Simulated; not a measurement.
Records of electronic-structure calculations.

**K2BrCl (Br on 50 % of the Cl sites, one arrangement): unfolded bands**

Symmetry: Imma, No. 74, orthorhombic system. The conventional cell has a = 9.117 Å, b = 12.893 Å, c = 9.117 Å, α = 90.00°, β = 90.00°, γ = 90.00°. Nearest to K lie 4 Cl at 3.18 to 3.22 Å and 2 Br at 3.27 Å. Nearest to K lie 3 Cl at 3.18 to 3.22 Å and 3 Br at 3.22 to 3.27 Å. K has 2 Cl at 3.18 Å and 4 Br at 3.22 to 3.27 Å nearest. Br has 6 K at 3.22 Å nearest. Nearest to Cl lie 6 K at 3.18 Å. Nearest to Br lie 6 K at 3.27 Å. It derives from KCl. Farther neighbours and most contacts between anions are not listed.

```
method                                                                                                  : DFT, LDA, plane-wave PAW, default files, scalar-relativistic
program                                                                                                 : unnamed code
settings of one run                                                                                     : cutoff 420 eV, 4×4×4 k-mesh, Fermi-Dirac occupations, smearing width 0.02 eV, photon energies (21.2, 40.8, 150, 1486.7, 8047.8) eV, gaussian fwhm 0.1 eV, lorentzian fwhm at zero 0.1 eV, lorentzian slope 0.08 eV per eV, sample temperature 300 K, light unpolarised, analyser angle 45 deg from the beam (unpolarised) or the polarisation (linear), emission gaussian fwhm 0.8 eV, DOS method Gaussian, spectral half width 0.1 eV, supercell matrix ([-2, 0, 0], [0, 0, 2], [0, 2, 0]), paw
cost                                                                                                    : 2 runs, 74 s in all on 4 threads of Intel Xeon Platinum 8259CL at 2.50GHz (Skylake/Cascade Lake), shared host (the runs of this entry)
notes                                                                                                   : The structure was built from a prototype and need not be the compound’s stable phase. Semilocal Kohn–Sham gaps are too small.
least gap of the main run, on its meshes and path                                                       : 4.25 eV
valence top among the solved points                                                                     : 0.00 eV, weight 0.72 at (0.00, 0.00, 0.00) of the small cell's zone
conduction bottom among the solved points                                                               : 4.25 eV, weight 0.99 at (0.00, 0.00, 0.00) of the small cell's zone
weight of the stored levels near the edges (6 eV each way at most) held by levels of under half a state : 46 %, in 18.6 levels a point
strongest listed peak within 13 eV of the zero, at 1486.7 eV                                            : 0.4 eV binding, mostly Br 4p
strongest listed peak within 13 eV of the zero, at 21.2 eV                                              : 0.5 eV binding, mostly Br 4p
```

In K2BrCl (Br on 50 % of the Cl sites, one arrangement), 39 % of the unfolded weight of the stored levels near the edges (6 eV each way at most) lies in levels of weight 0.8 or more, which follow one band of the small cell, and 46 % in levels under 0.5; close or degenerate levels can share a band's weight without a visible splitting, and the cell has a gap of 4.25 eV. At 21.2 eV the valence spectrum has its highest listed peak within 9.45 eV at 0.5 eV (Br 4p).

[Logs are printed without paths, hosts, clocks, repeated set-up lines and the standing remarks that a program may print on its own settings, such as how far it seeks lower states.]

[Hosts, paths, dates, database ids (printed as entryN), source tags and the programs' standing remarks are cut or masked in the printed files.]

[Maps of the electrostatic potential energy from the program leave out the sawtooth potential of an applied field or a dipole correction, so their vacuum need not be flat; work functions include it.]
